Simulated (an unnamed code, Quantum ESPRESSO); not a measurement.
# W(110), 4 layers, one monolayer of O on longbridge sites against a metal electrode, part 2 of 5

How does the Fermi level of W(110), 4 layers, one monolayer of O on longbridge sites move as charge is added against a counter-electrode?

Quantum ESPRESSO 7.5; plane-wave DFT, PBE, GBRV ultrasoft pseudopotentials; geometry by the unnamed code with PAW datasets.

So far. Step 2 (Relaxation with the unnamed code): The relaxation lowers the energy by 260 meV an atom. Held were the atoms numbered 1 and 2; the forces quoted are those on the free ones.

### 3. Self-consistent run: charge -0.0212 e

ESM with bc3 puts vacuum below and a metal electrode at the cell's upper end, z = c/2, which holds the counter charge and sets the zero of potential. tot_charge counts missing electrons, so a negative value adds electrons. The energies and forces that the log prints for charged cells are not used here.

Level of this step: plane-wave DFT, PBE, GBRV ultrasoft pseudopotentials (Quantum ESPRESSO 7.5).

q0.in reads:

```
&control
  prefix = 'q0'
  outdir = './out'
  pseudo_dir = './pseudo'
  calculation = 'scf'
  tprnfor = .true.
/
&system
  ibrav = 0
  nat = 5
  ntyp = 2
  ecutwfc = 40
  ecutrho = 200
  occupations = 'smearing'
  smearing = 'mv'
  degauss = 0.02
  assume_isolated = 'esm'
  esm_bc = 'bc3'
  tot_charge = -0.0212
/
&electrons
  conv_thr = 1e-08
  mixing_beta = 0.4
  electron_maxstep = 120
  mixing_mode = 'local-TF'
/
ATOMIC_SPECIES
  W   183.8400  w_pbe_v1.2.uspp.F.UPF
  O   15.9990  o_pbe_v1.2.uspp.F.UPF
CELL_PARAMETERS angstrom
  2.23445742850000 -1.58000000000000 0.00000000000000
  2.23445742850000 1.58000000000000 0.00000000000000
  0.00000000000000 0.00000000000000 24.70337228560000
ATOMIC_POSITIONS crystal
  W   0.000000000000 0.000000000000 -0.033558532258
  W   0.500000000000 0.500000000000 0.056892981942
  W   -0.000000000000 0.000000000000 0.149203240798
  W   0.500000000000 0.500000000000 0.242195957821
  O   0.000000000000 -0.000000000000 0.290859435410
K_POINTS automatic
  10 10 1 0 0 0
```

Command:

```bash
> OMP_NUM_THREADS=1 mpirun -n 2 pw.x -nk 2 -in q0.in > q0.out
```

The log of the run:

```text
Program PWSCF v.7.5 starts
[citation notice left out]

     Parallel version (MPI & OpenMP), running on       2 processor cores
     Number of MPI processes:                 2
     Threads/MPI process:                     1

     MPI processes distributed on     1 nodes
[...]
Current dimensions of program PWSCF are:
     Max number of different atomic species (ntypx) = 10
     Max number of k-points (npk) =  40000
     Max angular momentum in pseudopotentials (lmaxx) =  4
     Message from routine setup:
     using ibrav=0 with symmetry is DISCOURAGED, use correct ibrav instead

     K-points division:     npool     =       2
     Subspace diagonalization in iterative solution of the eigenvalue problem:
     a serial algorithm will be used

     G-vector sticks info
     --------------------
     sticks:   dense  smooth     PW     G-vecs:    dense   smooth      PW
     Sum         399     321     99                56249    40183    7531

     Using Slab Decomposition

     bravais-lattice index     =            0
     lattice parameter (alat)  =       5.1715  a.u.
     unit-cell volume          =    1177.0963 (a.u.)^3
     number of atoms/cell      =            5
     number of atomic types    =            2
     number of electrons       =        62.02
     number of Kohn-Sham states=           37
     kinetic-energy cutoff     =      40.0000  Ry
     charge density cutoff     =     200.0000  Ry
     scf convergence threshold =      1.0E-08
     mixing beta               =       0.4000
     number of iterations used =            8  local-TF  mixing
     Exchange-correlation= SLA  PW   PBE  PBE
                           (   1   4   3   4   0   0   0)

     Effective Screening Medium Method
     =================================
     Boundary Conditions: Vacuum-Slab-Metal
     total charge in unit cell        =  -0.0212
     grid points for fit at edges     =        4

     celldm(1)=   5.171501  celldm(2)=   0.000000  celldm(3)=   0.000000
     celldm(4)=   0.000000  celldm(5)=   0.000000  celldm(6)=   0.000000

     crystal axes: (cart. coord. in units of alat)
               a(1) = (   0.816497  -0.577350   0.000000 )
               a(2) = (   0.816497   0.577350   0.000000 )
               a(3) = (   0.000000   0.000000   9.026898 )

     reciprocal axes: (cart. coord. in units 2 pi/alat)
               b(1) = (  0.612372 -0.866025  0.000000 )
               b(2) = (  0.612372  0.866025 -0.000000 )
               b(3) = ( -0.000000  0.000000  0.110780 )

     PseudoPot. # 1 for W  read from file:
     ./pseudo/w_pbe_v1.2.uspp.F.UPF
     Pseudo is Ultrasoft + core correction, Zval = 14.0
     Generated by new atomic code, or converted to UPF format
     Using radial grid of  923 points,  8 beta functions with:
                l(1) =   0
                l(2) =   0
                l(3) =   0
                l(4) =   1
                l(5) =   1
                l(6) =   2
                l(7) =   2
                l(8) =   3
     Q(r) pseudized with  6 coefficients,  rinner =    1.350   1.350   1.350
                                                       1.350   1.350   1.350
                                                       1.350

     PseudoPot. # 2 for O  read from file:
     ./pseudo/o_pbe_v1.2.uspp.F.UPF
     Pseudo is Ultrasoft + core correction, Zval =  6.0
     Generated by new atomic code, or converted to UPF format
     Using radial grid of  737 points,  5 beta functions with:
                l(1) =   0
                l(2) =   0
                l(3) =   1
                l(4) =   1
                l(5) =   2
     Q(r) pseudized with  8 coefficients,  rinner =    0.900   0.900   0.900
                                                       0.900   0.900

     atomic species   valence    mass     pseudopotential
     W                14.00   183.84000     W ( 1.00)
     O                 6.00    15.99900     O ( 1.00)

      4 Sym. Ops. (no inversion) found

   Cartesian axes

     site n.     atom                  positions (alat units)
         1        W      tau(   1) = (   0.0000000   0.0000000  -0.3029294  )
         2        W      tau(   2) = (   0.8164966   0.0000000   0.5135671  )
         3        W      tau(   3) = (   0.0000000   0.0000000   1.3468424  )
         4        W      tau(   4) = (   0.8164966   0.0000000   2.1862782  )
         5        O      tau(   5) = (   0.0000000   0.0000000   2.6255584  )

     number of k points=    31  Marzari-Vanderbilt smearing, width (Ry)=  0.0200
                       cart. coord. in units 2pi/alat
        k(    1) = (   0.0000000   0.0000000   0.0000000), wk =   0.0200000
        k(    2) = (   0.0612372   0.0866025   0.0000000), wk =   0.0800000
        k(    3) = (   0.1224745   0.1732051   0.0000000), wk =   0.0800000
        k(    4) = (   0.1837117   0.2598076   0.0000000), wk =   0.0800000
        k(    5) = (   0.2449490   0.3464102   0.0000000), wk =   0.0800000
        k(    6) = (  -0.3061862  -0.4330127   0.0000000), wk =   0.0400000
        k(    7) = (   0.1224745  -0.0000000   0.0000000), wk =   0.0400000
        k(    8) = (   0.1837117   0.0866025   0.0000000), wk =   0.0800000
        k(    9) = (   0.2449490   0.1732051   0.0000000), wk =   0.0800000
        k(   10) = (   0.3061862   0.2598076   0.0000000), wk =   0.0800000
[...]
k(   31) = (  -0.6123724   0.0000000   0.0000000), wk =   0.0200000

     Dense  grid:    56249 G-vectors     FFT dimensions: (  24,  24, 216)

     Smooth grid:    40183 G-vectors     FFT dimensions: (  24,  24, 192)

     Initial potential from superposition of free atoms

     starting charge      61.5986, renormalised to      62.0212

     negative rho (up, down):  2.566E-01 0.000E+00
     Starting wfcs are   56 randomized atomic wfcs

     Self-consistent Calculation

     iteration #  1     ecut=    40.00 Ry     beta= 0.40
     Davidson diagonalization with overlap
     ethr =  1.00E-02,  avg # of iterations =  1.5

     negative rho (up, down):  2.561E-01 0.000E+00

     total energy              =    -668.60085614 Ry
     estimated scf accuracy    <       2.46739244 Ry

     iteration #  2     ecut=    40.00 Ry     beta= 0.40
[...]
negative rho (up, down):  2.595E-01 0.000E+00

[...]
negative rho (up, down):  2.596E-01 0.000E+00

[...]
total energy              =    -668.74796149 Ry
     estimated scf accuracy    <       0.72493729 Ry

     iteration #  9     ecut=    40.00 Ry     beta= 0.40
[...]
negative rho (up, down):  2.598E-01 0.000E+00

[...]
total energy              =    -668.75042434 Ry
     estimated scf accuracy    <       0.81616664 Ry

     iteration # 10     ecut=    40.00 Ry     beta= 0.40
[...]
negative rho (up, down):  2.591E-01 0.000E+00

[...]
total energy              =    -668.77078627 Ry
     estimated scf accuracy    <       0.80344491 Ry

     iteration # 11     ecut=    40.00 Ry     beta= 0.40
[...]
negative rho (up, down):  2.620E-01 0.000E+00

[...]
total energy              =    -668.71176894 Ry
     estimated scf accuracy    <       0.95449084 Ry

     iteration # 12     ecut=    40.00 Ry     beta= 0.40
[...]
negative rho (up, down):  2.694E-01 0.000E+00

[...]
total energy              =    -668.64342462 Ry
     estimated scf accuracy    <       0.43942557 Ry

[... 31 further iterations ...]
     iteration # 44     ecut=    40.00 Ry     beta= 0.40
[...]
negative rho (up, down):  2.663E-01 0.000E+00

[...]
total energy              =    -668.71751881 Ry
     estimated scf accuracy    <       0.00000007 Ry

     iteration # 45     ecut=    40.00 Ry     beta= 0.40
[...]
negative rho (up, down):  2.663E-01 0.000E+00

[...]
total energy              =    -668.71751630 Ry
     estimated scf accuracy    <       0.00000024 Ry

     iteration # 46     ecut=    40.00 Ry     beta= 0.40
[...]
negative rho (up, down):  2.663E-01 0.000E+00

[...]
total energy              =    -668.71750604 Ry
     estimated scf accuracy    <       0.00000009 Ry

     iteration # 47     ecut=    40.00 Ry     beta= 0.40
[...]
negative rho (up, down):  2.663E-01 0.000E+00

[...]
total energy              =    -668.71750641 Ry
     estimated scf accuracy    <       0.00000005 Ry

     iteration # 48     ecut=    40.00 Ry     beta= 0.40
[...]
negative rho (up, down):  2.663E-01 0.000E+00

[...]
total energy              =    -668.71750568 Ry
     estimated scf accuracy    <       0.00000005 Ry

     iteration # 49     ecut=    40.00 Ry     beta= 0.40
[...]
negative rho (up, down):  2.663E-01 0.000E+00

[...]
total energy              =    -668.71750848 Ry
     estimated scf accuracy    <       0.00000005 Ry

     iteration # 50     ecut=    40.00 Ry     beta= 0.40
[...]
negative rho (up, down):  2.663E-01 0.000E+00

[...]
total energy              =    -668.71750819 Ry
     estimated scf accuracy    <       0.00000004 Ry

     iteration # 51     ecut=    40.00 Ry     beta= 0.40
[...]
negative rho (up, down):  2.663E-01 0.000E+00

[...]
total energy              =    -668.71751128 Ry
     estimated scf accuracy    <       0.00000004 Ry

     iteration # 52     ecut=    40.00 Ry     beta= 0.40
[...]
negative rho (up, down):  2.663E-01 0.000E+00

[...]
total energy              =    -668.71750735 Ry
     estimated scf accuracy    <       0.00000001 Ry

     iteration # 53     ecut=    40.00 Ry     beta= 0.40
[...]
negative rho (up, down):  2.663E-01 0.000E+00

[...]
End of self-consistent calculation

          k = 0.0000 0.0000 0.0000 (  5003 PWs)   bands (ev):

   -78.4546 -77.5496 -77.4890 -77.3253 -42.8419 -42.4036 -42.1587 -41.9929
   -41.6903 -41.4502 -41.2896 -41.2727 -41.1691 -41.1649 -41.0251 -40.8581
   -23.4737 -12.3829 -11.2704 -10.4381  -9.4664  -8.8908  -7.0299  -6.5542
    -6.4381  -6.2005  -5.5870  -4.9866  -4.8600  -4.8041  -4.6250  -3.7014
    -3.2352  -1.8386  -1.7088  -1.5163  -1.2818

          k = 0.0612 0.0866 0.0000 (  4991 PWs)   bands (ev):

   -78.4478 -77.5415 -77.4836 -77.3195 -42.8226 -42.4694 -42.1338 -42.0419
   -41.7126 -41.4738 -41.3627 -41.2685 -41.2156 -41.2013 -41.0705 -40.9001
   -23.3905 -12.0710 -11.0056 -10.1468  -9.1304  -8.9906  -7.5173  -6.5688
    -6.3043  -5.9021  -5.4058  -5.2050  -5.0020  -4.8719  -4.4306  -3.7720
    -3.3810  -2.1383  -1.7184  -1.6834  -1.4142

          k = 0.1225 0.1732 0.0000 (  5031 PWs)   bands (ev):

   -78.4301 -77.5199 -77.4698 -77.3042 -42.7752 -42.6722 -42.1257 -42.0775
   -41.8228 -41.6064 -41.4818 -41.3865 -41.2808 -41.2108 -41.2050 -40.9427
   -23.1814 -11.3096 -10.3805  -9.6260  -9.0525  -8.2816  -8.2378  -6.4443
    -6.1758  -5.8976  -5.6528  -5.3287  -5.0951  -4.8878  -4.5496  -3.5365
    -2.9521  -2.2945  -1.8114  -1.6604  -1.3681

          k = 0.1837 0.2598 0.0000 (  5043 PWs)   bands (ev):

   -78.4082 -77.4918 -77.4539 -77.2853 -42.9541 -42.7182 -42.1832 -42.0656
   -42.0332 -41.8052 -41.6046 -41.5208 -41.3532 -41.2624 -41.2110 -40.9584
   -22.9392 -10.8828  -9.8292  -9.1234  -8.9457  -8.3379  -7.8139  -6.6284
    -6.3358  -6.0980  -5.8119  -5.4791  -5.2453  -4.5542  -4.5323  -2.6465
    -1.9870  -1.6381  -1.4082  -1.3743  -1.2611

          k = 0.2449 0.3464 0.0000 (  5054 PWs)   bands (ev):

   -78.3904 -77.4667 -77.4432 -77.2700 -43.1832 -42.6870 -42.2501 -42.2093
   -42.1590 -41.9265 -41.6618 -41.5456 -41.4519 -41.2558 -41.2158 -40.9658
   -22.7552 -11.1195  -9.3457  -9.0434  -8.7833  -8.0309  -7.9150  -6.9282
    -6.6404  -6.2698  -6.1910  -5.0741  -4.8670  -4.5516  -3.3024  -2.3543
    -1.5519  -1.3724  -1.0445  -0.9300  -0.8375

          k =-0.3062-0.4330 0.0000 (  5032 PWs)   bands (ev):

   -78.3835 -77.4554 -77.4409 -77.2641 -43.2699 -42.6817 -42.3269 -42.2192
   -42.2152 -41.9905 -41.5966 -41.5489 -41.5389 -41.2491 -41.2190 -40.9679
   -22.6876 -11.2545  -9.1619  -9.0321  -8.9180  -8.0293  -7.7863  -7.0631
    -6.7002  -6.4215  -6.2356  -4.9634  -4.5136  -4.4947  -2.5126  -2.3339
    -1.5046  -1.4075  -1.0047  -0.8649  -0.6143

[...]
the Fermi energy is    -3.2995 ev

!    total energy              =    -668.71750402 Ry
     estimated scf accuracy    <          2.9E-10 Ry
     smearing contrib. (-TS)   =      -0.00111864 Ry
     internal energy E=F+TS    =    -668.71638538 Ry

     The total energy is F=E-TS. E is the sum of the following terms:
     one-electron contribution =  -55996.92269874 Ry
     hartree contribution      =   27980.23043351 Ry
     xc contribution           =    -172.12644589 Ry
     ewald contribution        =   27520.10232574 Ry

     convergence has been achieved in  53 iterations

     negative rho (up, down):  2.663E-01 0.000E+00

     Forces acting on atoms (cartesian axes, Ry/au):

     atom    1 type  1   force =     0.00000000    0.00000000    0.02130634
     atom    2 type  1   force =     0.00000000    0.00000000   -0.02159817
     atom    3 type  1   force =     0.00000000    0.00000000    0.00011697
     atom    4 type  1   force =     0.00000000    0.00000000   -0.01215327
     atom    5 type  2   force =     0.00000000    0.00000000    0.01248144

     Total force =     0.034985     Total SCF correction =     0.000100

[...]
=------------------------------------------------------------------------------=
   JOB DONE.
=------------------------------------------------------------------------------=
[...]
```

Hardware: 2 MPI ranks of Arm Neoverse V1, shared host.

This step gave:

```
Fermi energy                                                   : -3.300 eV
vacuum line at the lower end of the cell, over the Fermi level : 4.881 eV
slope of the potential above                                   : -0.5437 eV/Å
vacuum line at the upper end of the cell, over the Fermi level : 3.299 eV
```

The potential energy, planar mean oscillates, so the rows of the table below give means over windows of 2.29 Å about each position, cut where the curve ends. Its maxima inside the range that stand out by 2 % of the span (Å: eV): 0.2: -2.84, 2.5: -2.51, 4.8: -2.37, 8.6: 5.17. Its minima: -0.8: -15.3, 1.4: -15.8, 3.7: -15.8, 6.1: -16.7.

Electrostatic potential energy of an electron; zero at the Fermi level. Table of potential energy, planar mean by z; means over each step:

```tsv
z (Å)	potential energy, planar mean (eV)
-11.21	4.88
-8.91	4.88
-6.62	4.88
-4.33	4.84
-2.04	-2.07
0.25	-9.70
2.54	-9.56
4.83	-9.67
7.12	-7.20
9.41	4.83
11.70	3.82
```

Routines nest. By routine:

```tsv
routine	calls
PWSCF	1
electrons	1
c_bands	53
cegterg	848
h_psi	5000
fftw	188728
vloc_psi	5000
sum_band	53
calbec	5912
h_psi:calbec	5000
add_vuspsi	5000
s_psi	5000
mix_rho	53
newd	54
```

The run needed 53 iterations to bring the estimated error under 1e-08 Ry.

Inside the slab this potential holds the local part of the pseudopotentials, which can be repulsive at the nuclei; only its value in the vacuum has a meaning of its own.

Gauss's law asks for a slope of 180.95 q/A = -0.543 eV/Å in the gap; the run gives -0.544.

### 4. Self-consistent run: charge -0.0106 e

The charge is stepped; where the run before has converged, its density is the start.

q1.in is the input of step 3 with these lines changed:

```diff
@@ -1,3 +1,3 @@
 &control
-  prefix = 'q0'
+  prefix = 'q1'
   outdir = './out'
@@ -18,3 +18,3 @@
   esm_bc = 'bc3'
-  tot_charge = -0.0212
+  tot_charge = -0.0106
 /
@@ -25,2 +25,3 @@
   mixing_mode = 'local-TF'
+  startingpot = 'file'
 /
```

Command:

```bash
> cp -r out/q0.save out/q1.save
> OMP_NUM_THREADS=1 mpirun -n 2 pw.x -nk 2 -in q1.in > q1.out
```

The log of the run:

```text
[banner, memory and clock lines left out]
Program PWSCF v.7.5 starts
[...]
Message from routine setup:
[...]
number of electrons       =        62.01
     number of Kohn-Sham states=           37
     kinetic-energy cutoff     =      40.0000  Ry
     charge density cutoff     =     200.0000  Ry
[...]
number of k points=    31  Marzari-Vanderbilt smearing, width (Ry)=  0.0200
[...]
Dense  grid:    56249 G-vectors     FFT dimensions: (  24,  24, 216)
[...]
The initial density is read from file :
[...]
negative rho (up, down):  2.663E-01 0.000E+00
     Starting wfcs are   56 randomized atomic wfcs
[...]
negative rho (up, down):  2.666E-01 0.000E+00
[...]
estimated scf accuracy    <       0.51740538 Ry
[...]
negative rho (up, down):  2.670E-01 0.000E+00
[...]
estimated scf accuracy    <       0.17533251 Ry
[...]
negative rho (up, down):  2.666E-01 0.000E+00
[...]
estimated scf accuracy    <       0.01035773 Ry
[...]
negative rho (up, down):  2.665E-01 0.000E+00
[...]
estimated scf accuracy    <       0.00987100 Ry
[...]
negative rho (up, down):  2.658E-01 0.000E+00
[...]
estimated scf accuracy    <       0.00386664 Ry
[...]
negative rho (up, down):  2.658E-01 0.000E+00
[...]
estimated scf accuracy    <       0.00129621 Ry
[...]
negative rho (up, down):  2.658E-01 0.000E+00
[...]
estimated scf accuracy    <       0.00070098 Ry
[...]
negative rho (up, down):  2.656E-01 0.000E+00
[...]
estimated scf accuracy    <       0.00020380 Ry
[...]
negative rho (up, down):  2.656E-01 0.000E+00
[...]
estimated scf accuracy    <       0.00021409 Ry
[...]
negative rho (up, down):  2.658E-01 0.000E+00
[...]
estimated scf accuracy    <       0.00055726 Ry
[...]
negative rho (up, down):  2.658E-01 0.000E+00
[...]
estimated scf accuracy    <       0.00005431 Ry
[...]
negative rho (up, down):  2.659E-01 0.000E+00
[...]
estimated scf accuracy    <       0.00009005 Ry
[...]
negative rho (up, down):  2.661E-01 0.000E+00
[...]
estimated scf accuracy    <       0.00009058 Ry
[...]
negative rho (up, down):  2.660E-01 0.000E+00
[...]
estimated scf accuracy    <       0.00015877 Ry
[...]
negative rho (up, down):  2.662E-01 0.000E+00
[...]
estimated scf accuracy    <       0.00006252 Ry
[...]
negative rho (up, down):  2.662E-01 0.000E+00
[...]
estimated scf accuracy    <       0.00000882 Ry
[...]
negative rho (up, down):  2.662E-01 0.000E+00
[...]
estimated scf accuracy    <       0.00000284 Ry
[...]
negative rho (up, down):  2.662E-01 0.000E+00
[...]
estimated scf accuracy    <       0.00000487 Ry
[...]
negative rho (up, down):  2.663E-01 0.000E+00
[...]
estimated scf accuracy    <       0.00000240 Ry
[...]
negative rho (up, down):  2.663E-01 0.000E+00
[...]
estimated scf accuracy    <       0.00000053 Ry
[...]
negative rho (up, down):  2.663E-01 0.000E+00
[...]
estimated scf accuracy    <       0.00000064 Ry
[...]
negative rho (up, down):  2.663E-01 0.000E+00
[...]
estimated scf accuracy    <       0.00000058 Ry
[...]
negative rho (up, down):  2.663E-01 0.000E+00
[...]
estimated scf accuracy    <       0.00000058 Ry
[...]
negative rho (up, down):  2.663E-01 0.000E+00
[...]
estimated scf accuracy    <       0.00000055 Ry
[...]
negative rho (up, down):  2.663E-01 0.000E+00
[...]
estimated scf accuracy    <       0.00000058 Ry
[...]
negative rho (up, down):  2.663E-01 0.000E+00
[...]
estimated scf accuracy    <       0.00000044 Ry
[...]
negative rho (up, down):  2.663E-01 0.000E+00
[...]
estimated scf accuracy    <       0.00000060 Ry
[...]
negative rho (up, down):  2.663E-01 0.000E+00
[...]
estimated scf accuracy    <       0.00000016 Ry
[...]
negative rho (up, down):  2.663E-01 0.000E+00
[...]
estimated scf accuracy    <       0.00000008 Ry
[...]
negative rho (up, down):  2.663E-01 0.000E+00
[...]
the Fermi energy is    -4.5632 ev
!    total energy              =    -668.71442840 Ry
     estimated scf accuracy    <          6.1E-09 Ry
     smearing contrib. (-TS)   =      -0.00113430 Ry
     internal energy E=F+TS    =    -668.71329410 Ry
[...]
one-electron contribution =  -55991.19932345 Ry
     hartree contribution      =   27974.50164550 Ry
     xc contribution           =    -172.11794189 Ry
     ewald contribution        =   27520.10232574 Ry
     convergence has been achieved in  30 iterations
     negative rho (up, down):  2.663E-01 0.000E+00
[...]
Total force =     0.033083     Total SCF correction =     0.000254
[...]
```

Read from the output:

```
Fermi energy                                                   : -4.563 eV
vacuum line at the lower end of the cell, over the Fermi level : 4.879 eV
slope of the potential above                                   : -0.2718 eV/Å
vacuum line at the upper end of the cell, over the Fermi level : 4.563 eV
```

The electrode's potential over the Fermi level goes from 3.299 to 4.563 eV, the far face's from 4.881 to 4.879 eV.

(Continued in part 3 of 5.)

[Logs are printed without paths, hosts, clocks, repeated set-up lines and the standing remarks that a program may print on its own settings, such as how far it seeks lower states.]

[Hosts, paths, dates, database ids (printed as entryN), source tags and the programs' standing remarks are cut or masked in the printed files.]

[Maps of the electrostatic potential energy from the unnamed code leave out the sawtooth potential of an applied field or a dipole correction, so their vacuum need not be flat; planar profiles and work functions include it.]
